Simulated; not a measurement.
# λ, α²F and ρ(T) of HfSc in the Bh ordering, part 2 of 4

Each step names its level of theory.

So far. Step 2 (Relaxation): The largest force is now zero by symmetry and the largest stress component 0.0011 GPa. Step 3 (Relaxing tightly for phonons): The largest force is now zero by symmetry and the largest stress component 0.0033 GPa, small enough for phonons. The relaxed cell has a = 3.198, c = 5.024 Å (conventional setting).

The structure was built from a prototype and need not be the compound's stable phase.

## (4) Lattice stability: q 2×2×1, k 6×6×3

Level of this step: DFT PBEsol, scalar-relativistic, plane waves, PAW.

Before any scattering is computed, the phonons show whether the structure is a minimum.

File input.yaml:

```yaml
crystal:
  lattice:
    - [3.1978386038, -2.8616e-06, 0.0]
    - [-1.5989168237, 2.7694108989, 0.0]
    - [0.0, 0.0, 5.0237091282]
  atoms:
    - { symbol: Hf, position: [0.3333333333, 0.6666666667, 0.25] }
    - { symbol: Sc, position: [0.6666666667, 0.3333333333, 0.75] }
kpoints:
  mp_grid: { grid: [6, 6, 3] }
hamiltonian:
  xc: pbesol
scf:
  occupations: { method: methfessel_paxton, width: 0.2 }
output:
  eigenvalues: true
phonons:
  method: dfpt
  qmesh: [2, 2, 1]
  temperatures: { t_max: 1000, t_step: 50 }
  qpath:
    path:
      - [[0.0, 0.0, 0.0], [0.5, 0.0, 0.0], [0.33333333, 0.33333333, 0.0], [0.0, 0.0, 0.0], [0.0, 0.0, 0.5], [0.5, 0.0, 0.5], [0.33333333, 0.33333333, 0.5], [0.0, 0.0, 0.5]]
      - [[0.5, 0.0, 0.5], [0.5, 0.0, 0.0]]
      - [[0.33333333, 0.33333333, 0.5], [0.33333333, 0.33333333, 0.0]]
    npoints: 10
```

The run is started by

```
dft run input.yaml --threads 4 --pin off --max-ram 8192MiB --backend cpu --events-out ev --progress --plain --runs-dir out
```

Numbers of over 12 decimals in the logs are rounded to 6 here.

Output:

```text
[...]
Crystal: 2 atoms, lattice volume = 44.491 Å³
Basis set: ecut = 420 eV, 881 PW (Γ), exchange–correlation on 48×48×72 points (8 copies of the dense FFT grid, shifted against one another)
Bands: 23, of which v1, the nominal top of the filled ones, is band 19 counted from 1 (18 counted from 0)
Symmetry: 12 space group operations
k-points: 14 of 108 (time reversal used)
[...]
SCF iter   1: F=—  HF=-17709.374630 eV  |F-HF|=—  |Δ(HF+E_count)|=         —  Δρ=4.11e-3  dr2=1.57e-2  ethr=1.77e-3  ⟨swp⟩=3.6  Hψ=1028  notcnv=0
[...]
SCF iter  11: F=-17709.372611 eV  HF=-17709.372611 eV  |F-HF|=0.00e0  |Δ(HF+E_count)|=  1.09e-11  S|Δr|=    0.00e0  Δρ=4.20e-8  dr2=1.65e-12  ethr=1.00e-12  ⟨swp⟩=5.7  Hψ=1438  notcnv=0
SCF 1 converged in 11 iterations: F = -17709.372611 eV  dr2 = 1.65e-12
[...]
phonons: the bands overlap, so this run is a metal and interpolates without the dipole-dipole term. If the crystal is really an insulator or semiconductor, its LO-TO splitting is missing
NSCF: frozen V_eff on 14 k-points
[...]
DFPT response loops at q = (0, 0, 0) (fractional): preconditioner auto → Kerker (q_TF=auto, 2.646 Å⁻¹) (partly filled bands, converged f_vac=0.000); β = 1.00, the filter's whole step (`scf.mixing.beta` (0.50) is not read by the response loops under this deck's `scf.mixing.preconditioner`; to damp them name `kerker` or `kerker_dos`, under which they read `scf.mixing.beta`, and type it under 1.00, their step now; both keys bind the ground state too); Broyden in place of MSR1
[...]
SCF converged after 11 iterations
Stability not checked: this state was not tested for a lower state beside it, because cold or Methfessel-Paxton smearing, or corrected tetrahedra, fill the levels in a way that the test cannot read (fill_not_monotonic; see scf.lower_state_search)
Free energy (F): -17709.372611 eV
[...]
Internal energy: -17709.354166 eV  (E = F + TS)
E sigma→0 (E₀):  -17709.368000 eV
Entropy (-TS):   -0.018445 eV (-9.222 meV/atom)
Fermi energy:    14.962778 eV
Step filling:    the computed levels leave a gap of 0.0308 eV = 0.2 smearing widths at the electron count; against every level under it full and every level over it empty, smearing changes F+E_penalty+E_count by -9.229 meV and its σ→0 estimate by -4.618 meV
[...]
--- Band table (eV; the first three rows and the last of 14) ---
  k-point 0: bands = [... 15 lower, 8.6448, 12.3998, 15.8744, 16.5480, 16.5480, 16.8877, 17.2431, 17.2431]
  k-point 1: bands = [... 15 lower, 9.3915, 11.7912, 15.3793, 16.3004, 16.3295, 16.3295, 16.7825, 16.7825]
  k-point 2: bands = [... 15 lower, 9.4016, 13.0128, 15.0995, 15.5269, 16.7282, 17.1518, 17.2045, 17.2069]
  k-point 13: bands = [... 15 lower, 13.9499, 14.0462, 14.0802, 14.1859, 15.1346, 15.6107, 17.3543, 18.3897]
--- Phonons (Γ-DFPT): 4 representative perturbations + reference (Σ response iterations 13) ---
  ASR residual: 3.207e-5 → 0.000e0 eV/Å²; symmetrization residual: 7.904e-6 eV/Å²
  ASR residual per site (eV/Å²): 4.15e-6 3.21e-5
  Γ frequencies (cm⁻¹): 0.00 0.00 0.00 102.13 102.13 167.91
--- Phonons (arbitrary-q DFPT): 2 irreducible q on the 2×2×1 mesh ---
  q = [0.0000, 0.0000, 0.0000] (star 1, of the zone-centre solve; hermiticity 4.25e-6, symmetrization 2.91e-7): -0.00 -0.00 0.00 102.13 102.13 167.91
  q = [0.0000, -0.5000, 0.0000] (star 3, 6 solved perturbations in 212 linear systems a pass and spin channel, the states on 40 of 108 k-point pairs; hermiticity 9.79e-7, symmetrization 1.83e-6): 76.04 82.22 86.58 169.81 181.57 223.32
  sum rule: each row above includes the acoustic sum rule's correction from the zone centre's row sums; it moved no ω² by more than (0.44 cm⁻¹)²
  mesh force constants: q→R imaginary residual 1.50e-17; ASR residual 3.207e-5 → 0.000e0 eV/Å²; symmetrization residual 3.553e-15 eV/Å²
  interpolated dispersion: 93 rows × 6 modes
  density of states and harmonic sums: on the 22×22×12 q-mesh, interpolated from the force constants of a 2×2×1 supercell (no non-analytic term)
  largest difference from the sums on the solved wave vectors: F 1.57e-1 eV, S 2.21e-4 and C_V 6.46e-5 eV/K
  zero-point energy: 0.046639 eV/cell   skipped modes (ω ≤ 0): 3   left out of the sums: 8.61e-5 of the cell's modes: C_V's classical limit lies that fraction below 3 k_B per atom; for a crystal, a wire or a layer, F and S can be off by more, and a phonons.interpolated_qmesh denser along its periods is the remedy for the sampling
```

It took 12 s on 4 threads of Arm Neoverse V2, shared host; peak memory 0.51 GiB.

Reading the cycles: dr2 is the Hartree energy of the density residual (eV), the measure of convergence; HF is the Harris–Foulkes estimate of the energy, which meets the free energy F at convergence.

This step gave:

```yaml
zero_point_energy: 0.04664 eV/cell
share_of_imaginary_modes_in_the_plain_interpolation_between_solved_wavevectors: 0
highest_frequency_solved_or_plainly_interpolated: 223.3 cm⁻¹
debye_temperature_second_moment: 253 K
```

Solved on the 2×2×1 mesh alone; all other wavevectors are interpolated, and an axis with one point has no dispersion of its own. The phonon branches at the labelled points (cm⁻¹):

```
    point  branch 1  branch 2  branch 3  branch 4  branch 5  branch 6
        Γ         0         0         0       102       102       168
  halfway        49        59        64       147       170       173
        M        76        82        87       170       182       223
  halfway        86        89        91       166       191       220
        K        95        96        96       162       210       211
  halfway        58        68        71       158       170       184
        Γ         0         0         0       102       102       168
  halfway        30        30        50        98        98       160
        A        46        46        75        91        91       150
  halfway        70        75        85       139       155       170
        L        88        94        96       160       175       223
  halfway        91        95        97       161       188       220
        H        96        96        96       162       210       210
  halfway        76        80        88       153       157       182
        A        46        46        75        91        91       150
jump to L        88        94        96       160       175       223
  halfway        85        87        89       166       178       223
        M        76        82        87       170       182       223
jump to H        96        96        96       162       210       210
  halfway        96        96        96       162       210       210
        K        95        96        96       162       210       211
```

The phonon branches as a text plot (rows in cm⁻¹):

```
    219 |      ****** **                  ***** *        ****
    209 |            *  *                *     * *           ****
    200 |     *     * *                 *     * * *
    191 |    *    **   *               *     *   *
    181 |       **      **                 **      *      ***
    172 |*********       ******       *  **       *      * **
    163 |    *    *********    **       *********** *    **  ****
    154 |   *                    *******           ******
    144 |                 **
    135 |  **                         *             **
    126 |  *               **        *
    116 | *                 *        *               **
    107 |*                   *      *                 *
     98 |           ***       **** **     ********     * *   ****
     88 |       ****   **         *   ********   ****   *****
     79 |     *****     *          ******         ** ****  **
     70 |    ***         *        *   *             *
     60 |    **          **      *   *               *
     51 |   *              *    *  **                 **
     42 |  **             **     **                     *
     33 | **               **   *
     23 | *                 ** *
     14 |*                   * *
      5 |                     *
         Γ      M    K        Γ   A       L    H       A|L M|H  K
```

Lowest modes at the softest wavevector of the mesh. The modes at q = (0.000, 0.500, 0.000) (shares of kinetic energy by element, %):

```
mode  frequency (cm⁻¹)  Hf %  Sc %
   1              76.0    86    14
   2              82.2    90    10
   3              86.6    99     1
   4             169.8    14    86
   5             181.6    10    90
   6             223.3     1    99
```

Displacements in mode 1 (76.0 cm⁻¹), the largest set to 1, in the home cell:
```
Hf1  0.00  0.00 -1.00
Sc2  0.00  0.00 -0.79
```

Displacements in mode 4 (169.8 cm⁻¹), the largest set to 1, in the home cell:
```
Hf1  0.00  0.00 -0.20
Sc2  0.00  0.00  1.00
```

Among the solved wavevectors the lowest mode, translations apart, is 76 cm⁻¹, so these are real on this k mesh.

## (5) Electron–phonon run: q 2×2×1, k 6×6×3, scattering 12×12×8

The cheapest meshes give a first estimate and the cost of a run.

input.yaml, as its differences from that of step 4:

```diff
@@ -26 +26,5 @@
     npoints: 10
+  electrical_resistivity:
+    mesh: [12, 12, 8]
+    temperatures: [20.0, 50.0, 77.0, 100.0, 150.0, 200.0, 300.0, 400.0, 600.0, 800.0]
+  electron_occupations: "off"
```

Output:

```text
[...]
Crystal: 2 atoms, lattice volume = 44.491 Å³
Basis set: ecut = 420 eV, 881 PW (Γ), exchange–correlation on 48×48×72 points (8 copies of the dense FFT grid, shifted against one another)
Bands: 23, of which v1, the nominal top of the filled ones, is band 19 counted from 1 (18 counted from 0)
Symmetry: 12 space group operations
k-points: 14 of 108 (time reversal used)
[...]
SCF iter   1: F=—  HF=-17709.374630 eV  |F-HF|=—  |Δ(HF+E_count)|=         —  Δρ=4.11e-3  dr2=1.57e-2  ethr=1.77e-3  ⟨swp⟩=3.6  Hψ=1028  notcnv=0
[...]
SCF iter  11: F=-17709.372611 eV  HF=-17709.372611 eV  |F-HF|=0.00e0  |Δ(HF+E_count)|=  1.09e-11  S|Δr|=    0.00e0  Δρ=4.20e-8  dr2=1.65e-12  ethr=1.00e-12  ⟨swp⟩=5.7  Hψ=1438  notcnv=0
SCF 1 converged in 11 iterations: F = -17709.372611 eV  dr2 = 1.65e-12
[...]
SCF iter   1: F=—  HF=-17709.374630 eV  |F-HF|=—  |Δ(HF+E_count)|=         —  Δρ=4.11e-3  dr2=1.57e-2  ethr=1.77e-3  ⟨swp⟩=3.6  Hψ=1028  notcnv=0
[...]
SCF iter  11: F=-17709.372611 eV  HF=-17709.372611 eV  |F-HF|=7.28e-12  |Δ(HF+E_count)|=  1.09e-11  S|Δr|=    0.00e0  Δρ=4.19e-8  dr2=1.66e-12  ethr=1.00e-12  ⟨swp⟩=3.1  Hψ=807  notcnv=0
SCF 2 converged in 11 iterations: F = -17709.372611 eV  dr2 = 1.66e-12
[...]
SCF converged after 11 iterations
[...]
Free energy (F): -17709.372611 eV
[...]
Internal energy: -17709.354166 eV  (E = F + TS)
E sigma→0 (E₀):  -17709.368000 eV
Entropy (-TS):   -0.018445 eV (-9.222 meV/atom)
Fermi energy:    14.962778 eV
[...]
--- Band table (eV; the first three rows and the last of 14) ---
  k-point 0: bands = [... 15 lower, 8.6448, 12.3998, 15.8744, 16.5480, 16.5480, 16.8877, 17.2431, 17.2431]
  k-point 1: bands = [... 15 lower, 9.3915, 11.7912, 15.3793, 16.3004, 16.3295, 16.3295, 16.7825, 16.7825]
  k-point 2: bands = [... 15 lower, 9.4016, 13.0128, 15.0995, 15.5269, 16.7282, 17.1518, 17.2045, 17.2069]
  k-point 13: bands = [... 15 lower, 13.9499, 14.0462, 14.0802, 14.1859, 15.1346, 15.6107, 17.3543, 18.3897]
[...]
ASR residual: 1.668e-5 → 0.000e0 eV/Å²; symmetrization residual: 1.205e-7 eV/Å²
  ASR residual per site (eV/Å²): 1.21e-5 1.67e-5
  Γ frequencies (cm⁻¹): 0.00 0.00 0.00 102.13 102.13 167.91
--- Phonons (arbitrary-q DFPT): 2 irreducible q on the 2×2×1 mesh ---
[...]
interpolated dispersion: 93 rows × 6 modes
[...]
--- Electrical resistivity: potentials and phonons of a 2×2×1 supercell ---
  scattering by harmonic phonons alone, with no dipole-dipole term; scattering by other electrons, impurities, surfaces and spin disorder is left out, and so is spin–orbit coupling
  the resistivity is that of a variational response, whose dependence on the energy is improved iteratively
  at the Fermi level of each mesh (of a tensor a third of its trace):
           mesh   spin    states/(eV spin)  plasma energy (eV)         λ      λ_tr    ħω_log (meV)
        12×12×8                     1.5510              3.7251    0.7230    0.8251          13.379
          6×6×4                     1.2635              3.2756    0.6300    0.7274          13.465
  resistivity on the deck's mesh, µΩ·cm:
     T (K)       trace/3  mesh converged            xx            yy            zz    lowest order   relaxation time
     20.00     2.1203e-1              no     2.2326e-1     2.2326e-1     1.8957e-1       3.6211e-1         2.5677e-1
     50.00      4.7539e0              no      5.3214e0      5.3214e0      3.6191e0        5.7740e0          4.7893e0
     77.00      1.1470e1              no      1.2759e1      1.2759e1      8.8914e0        1.2791e1          1.1284e1
    100.00      1.7541e1              no      1.9412e1      1.9412e1      1.3799e1        1.8994e1          1.7160e1
    150.00      3.0280e1              no      3.3330e1      3.3330e1      2.4180e1        3.2119e1          2.9511e1
    200.00      4.2238e1              no      4.6367e1      4.6367e1      3.3978e1        4.4653e1          4.1123e1
    300.00      6.4691e1              no      7.0642e1      7.0642e1      5.2790e1        6.8564e1          6.2960e1
    400.00      8.6059e1              no      9.3292e1      9.3292e1      7.1592e1        9.1532e1          8.3762e1
    600.00      1.2699e2              no      1.3506e2      1.3506e2      1.1085e2        1.3581e2          1.2363e2
    800.00      1.6661e2              no      1.7352e2      1.7352e2      1.5278e2        1.7887e2          1.6217e2
  mean free path at 20 K (of a tensor a third of its trace): 663 nm by what each carries, 529 by the Fermi surface alone
  Hall coefficient in a weak field at 20 K (a third of the trace): 1.911e-10 m³/C (how far it moves between the two finest meshes is not known); by each state's relaxation time: 2.036e-10 m³/C; by a constant relaxation time: (none: it, or that of a finer mesh, parts from a neighbouring mesh's by over half of the finer one's)
[...]
the resistivity times a path that all electrons share, by the Fermi surface of the deck's mesh alone (a third of the trace): 1.122e-15 Ω·m²
  not converged in the mesh (λ; λ_tr; the resistivity at 20 K by 72.08 %; the resistivity at 50 K by 110.47 %; the resistivity at 77 K by 109.18 %; the resistivity at 100 K by 109.68 %; the resistivity at 150 K by 107.23 %; the resistivity at 200 K by 107.16 %; the resistivity at 300 K by 103.71 %; the resistivity at 400 K by 99.14 %; the resistivity at 600 K by 90.70 %; the resistivity at 800 K by 83.60 %): between  [...]
  vibrations of 4 cells: unjudged by the run; compare a larger repeat
  the changes of the potential over all sites missed a rigid shift's by 0.00 % (the site terms' by 0.01 %)
  between the force constants' wavevectors the phonons are obtained by Fourier interpolation alone: phonons.electron_occupations is off
```

Wall time 38 s (4 threads); peak memory 0.64 GiB; 2.3 min of CPU time.

Numbers from this step:

```
resistivity at 300 K                 : 64.69 μΩ cm, mean of the axes
coupling constant λ                  : 0.723
density of states at the Fermi level : 1.551 states/eV a spin and cell
log mean phonon energy ħω_log        : 13.38 meV
transport coupling constant λ_tr     : 0.8975, 0.8975, 0.6802 (xx, yy, zz)
Drude plasma energy                  : 3.703, 3.703, 3.77 eV (xx, yy, zz)
resistivity times mean free path     : 11.91, 11.91, 9.84 × 10⁻¹⁶ Ω m² (xx, yy, zz)
second-moment phonon energy ħω₂      : 16.09 meV, from the broadened α²F curve
coupling λ by branch                 : 0.15, 0.109, 0.144, 0.106, 0.106, 0.108 (branches by rank of frequency)
```

Phonon-limited, linearised Boltzmann equation on a 12x12x8 mesh. The resistivity by temperature; values in μΩ cm:

```
temperature (K)  along x  along z
             20    0.223    0.190
             50     5.32     3.62
             77     12.8     8.89
            100     19.4     13.8
            150     33.3     24.2
            200     46.4     34.0
            300     70.6     52.8
            400     93.3     71.6
            600      135      111
            800      174      153
```

By its own test the run is not converged in the mesh. λ = 0.723 and 64.7 μΩ cm at 300 K. The run's own test puts 104 % between its two finest meshes on the component of the resistivity at 300 K that moves most, so it is not converged. By the run's own test λ moves by 13 % between its two finest scattering meshes.

## (6) Coupling and resistivity: q 3×3×2, k 9×9×4, scattering 12×12×8

The next rung changes the q mesh, which sets the reach of the force constants and couplings; the k mesh of the density and its response; the phonon self-energy between the q points, now taken in.

input.yaml, as its differences from that of step 5:

```diff
@@ -9,3 +9,3 @@
 kpoints:
-  mp_grid: { grid: [6, 6, 3] }
+  mp_grid: { grid: [9, 9, 4] }
 hamiltonian:
@@ -18,3 +18,3 @@
   method: dfpt
-  qmesh: [2, 2, 1]
+  qmesh: [3, 3, 2]
   temperatures: { t_max: 1000, t_step: 50 }
@@ -29,2 +29 @@
     temperatures: [20.0, 50.0, 77.0, 100.0, 150.0, 200.0, 300.0, 400.0, 600.0, 800.0]
-  electron_occupations: "off"
```

Output:

```text
[...]
Crystal: 2 atoms, lattice volume = 44.491 Å³
Basis set: ecut = 420 eV, 881 PW (Γ), exchange–correlation on 48×48×72 points (8 copies of the dense FFT grid, shifted against one another)
Bands: 23, of which v1, the nominal top of the filled ones, is band 19 counted from 1 (18 counted from 0)
Symmetry: 12 space group operations
k-points: 36 of 324 (time reversal used)
[...]
600.00      1.1972e2              no      1.2739e2      1.2739e2      1.0437e2        1.3071e2          1.1301e2
    800.00      1.5591e2              no      1.6242e2      1.6242e2      1.4289e2        1.7097e2          1.4705e2
[...]
vibrations of 18 cells: unjudged by the run; compare a larger repeat
[...]
at the force constants' own smearing the fine mesh and the k-points of their solves give squared frequencies that differ by 16.0 % of the larger at the most, at (0.3333, 0.3333, 0)
[key lines of the parts left out:]
SCF converged after 11 iterations
Free energy (F): -17709.372117 eV
Fermi energy:    14.974520 eV
```

Wall time 4.1 min (4 threads); peak memory 2.3 GiB; 16 min of CPU time.

Numbers from this step:

* zero point energy: 0.05089 eV/cell
* highest frequency, solved or plainly interpolated: 231.9 cm⁻¹
* Debye temperature (second moment): 273 K
* resistivity at 300 K: 61.58 μΩ cm, mean of the axes
* coupling constant λ: 0.6307
* density of states at the Fermi level: 1.582 states/eV a spin and cell
* log mean phonon energy ħω_log: 14.18 meV
* transport coupling constant λ_tr: 0.8759, 0.8759, 0.5841 (xx, yy, zz)
* Drude plasma energy: 3.701, 3.701, 3.569 eV (xx, yy, zz)
* resistivity times mean free path: 11.49, 11.49, 10.8 × 10⁻¹⁶ Ω m² (xx, yy, zz)
* second-moment phonon energy ħω₂: 17.07 meV, from the broadened α²F curve
* coupling λ by branch: 0.191, 0.0808, 0.0812, 0.102, 0.0824, 0.0931 (branches by rank of frequency)

By its own test the run is not converged in the mesh. λ = 0.631 and 61.6 μΩ cm at 300 K, against 0.723 and 64.7 in the run with q 2×2×1, k 6×6×3, scattering 12×12×8 (-12.8 % and -4.8 %). The run's own test puts 86 % between its two finest meshes on the component of the resistivity at 300 K that moves most, more than that change; on the next coarser mesh the mean ρ changes by -9.7 % between the two runs, against -4.8 % on the finest. By the run's own test λ moves by 11 % between its two finest scattering meshes.

(Part 2 of 4 ends here.)

[Logs are printed without paths, hosts, clocks, repeated set-up lines and the standing remarks that a program may print on its own settings, such as how far it seeks lower states.]

[Hosts, paths, dates, database ids (printed as entryN), source tags and the programs' standing remarks are cut or masked in the printed files.]
